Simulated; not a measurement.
Records of electronic-structure calculations.

Sc2COF MXene monolayer in a perpendicular field. The cell holds 5 atoms: 1 F, 2 Sc, 1 C and 1 O. Cell: a = 3.233 Å, b = 3.233 Å, c = 22.827 Å, α = 90.0°, β = 90.0°, γ = 120.0°. Vacuum lies along c. The calculation used plane-wave DFT, PBE-D3(BJ), built-in PAW (and 1 further level or step), with cutoff 420 eV, 18×18×1 k-mesh, smearing width 0.02585 eV, collinear spin, 1 layers, stack Sc2COF MXene monolayer, starting moments 0.01 0.08 0.45 0 0.04 μB in one of its runs. The gap without field is none and the work function, upper face is 6.77 eV. The step between the vacuum levels is 1.56 eV and the equivalent conductor thickness, atoms held is 5.36 Å. It took 4 runs, 4.5 min in all on 2 threads of Arm Neoverse V2, shared host (the runs of this entry). The induced dipole equals that of a perfect conductor 5.36 Å thick, while the outer atoms lie 4.83 Å apart. The two faces differ: the vacuum level above lies 1.56 eV higher than the one below. The run is spin-polarised, with a total moment of 0.83 μB a cell (absolute 0.84). The program's warnings: xc potential rough in thin density. There is no gap over 0.03 eV, with or without the field. For an open d or f shell that can be the fault of a semilocal functional without a Hubbard term. The MXene's terminations sit over the metal atoms of its far layer; the site over carbon or nitrogen, which some compounds prefer, was not run.

[Hosts, paths, dates, database ids (printed as entryN), source tags and the programs' standing remarks are cut or masked in the printed files.]

[Maps of the electrostatic potential energy from the program leave out the sawtooth potential of an applied field or a dipole correction, so their vacuum need not be flat; planar profiles and work functions include it.]
